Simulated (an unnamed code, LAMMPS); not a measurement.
**A faulty run on glassy 67P2O5-33MgO (mol %) (80 atoms)**

Program: the unnamed code. The cell: 20 P, 5 Mg and 55 O.

Input file input.yaml:

```yaml
crystal:
  lattice:
    - [9.7256, 0.0, 0.0]
    - [0.0, 9.7256, 0.0]
    - [0.0, 0.0, 9.7256]
  atoms:
    - { symbol: P, position: [0.34611, 0.31192, 0.12942] }
    - { symbol: P, position: [0.08441, 0.00971, 0.93119] }
    - { symbol: P, position: [0.01987, 0.44546, 0.63396] }
    - { symbol: P, position: [0.59914, 0.41455, 0.2797] }
    - { symbol: P, position: [0.36659, 0.26711, 0.63473] }
    - { symbol: P, position: [0.53624, 0.04178, 0.50088] }
    - { symbol: P, position: [0.69095, 0.36019, 0.77072] }
    - { symbol: P, position: [0.25988, 0.63482, 0.34871] }
    - { symbol: P, position: [0.39576, 0.02197, 0.98771] }
    - { symbol: P, position: [0.3099, 0.57735, 0.65858] }
    - { symbol: P, position: [0.77689, 0.74254, 0.42792] }
    - { symbol: P, position: [0.32358, 0.57749, 0.97739] }
    - { symbol: P, position: [0.85629, 0.25178, 0.20618] }
    - { symbol: P, position: [0.08988, 0.93903, 0.62553] }
    - { symbol: P, position: [0.97892, 0.31176, 0.91021] }
    - { symbol: P, position: [0.49966, 0.82549, 0.73707] }
    - { symbol: P, position: [0.32154, 0.94115, 0.29206] }
    - { symbol: P, position: [0.77211, 0.66096, 0.72548] }
    [... 56 atom lines left out ...]
    - { symbol: O, position: [0.3019, 0.60268, 0.49757] }
    - { symbol: O, position: [0.04513, 0.44832, 0.94842] }
    - { symbol: O, position: [0.28827, 0.78805, 0.32927] }
    - { symbol: O, position: [0.76026, 0.73552, 0.58192] }
    - { symbol: O, position: [0.24141, 0.95707, 0.58547] }
    - { symbol: O, position: [0.91206, 0.27438, 0.06012] }
kpoints:
  mp_grid: { grid: [1, 1, 1] }
hamiltonian:
  xc: b3-lyp
scf:
  occupations: { method: fermi_dirac, width: 0.025 }
  max_iter: 50
output:
  forces: true
```

Started as:

```
dft run input.yaml --threads 4 --pin off --max-ram 8192MiB --backend cpu --events-out ev --progress --plain --runs-dir out
```

What it wrote:

```text
Error: YAML parse error: error: line 90 column 7: hamiltonian.xc: unknown variant `b3-lyp`, expected one of `lda`, `lda-pw`, `pw92`, `pbe`, `pbesol`, `rpbe`, `revpbe`, `blyp`, `pbe0`, `revpbe0`, `b3lyp`, `b3lyp5`, `hse06`, `wpbeh`, `hiss`, `lc_wpbe`, `cam_b3lyp`, `hf`, `r2scan`, `r2scanh`, `r2scan0`, `r2scan50`
  --> <input>:90:7
   |
88 |   mp_grid: { grid: [1, 1, 1] }
89 | hamiltonian:
90 |   xc: b3-lyp
   |       ^ hamiltonian.xc: unknown variant `b3-lyp`, expected one of `lda`, `lda-pw`, `pw92`, `pbe`, `pbesol`, `rpbe`, `revpbe`, `blyp`, `pbe0`, `revpbe0`, `b3lyp`, `b3lyp5`, `hse06`, `wpbeh`, `hiss`, `lc_wpbe`, `cam_b3lyp`, `hf`, `r2scan`, `r2scanh`, `r2scan0`, `r2scan50`
91 | scf:
92 |   occupations: { method: fermi_dirac, width: 0.025 }
   |
```

Run time: 0.07 s. Hardware: 4 threads of AMD EPYC 9R45, shared host; peak memory 0.029 GiB.

**Question.** What is wrong with this input, and how is it mended?

An unknown functional: hamiltonian.xc = "b3-lyp".

The fix is to type the functional by a name that the program lists.

The program refused it before any cycle.

[Logs are printed without paths, hosts, clocks, repeated set-up lines and the standing remarks that a program may print on its own settings, such as how far it seeks lower states.]

[Hosts, paths, dates, database ids (printed as entryN), source tags and the programs' standing remarks are cut or masked in the printed files.]
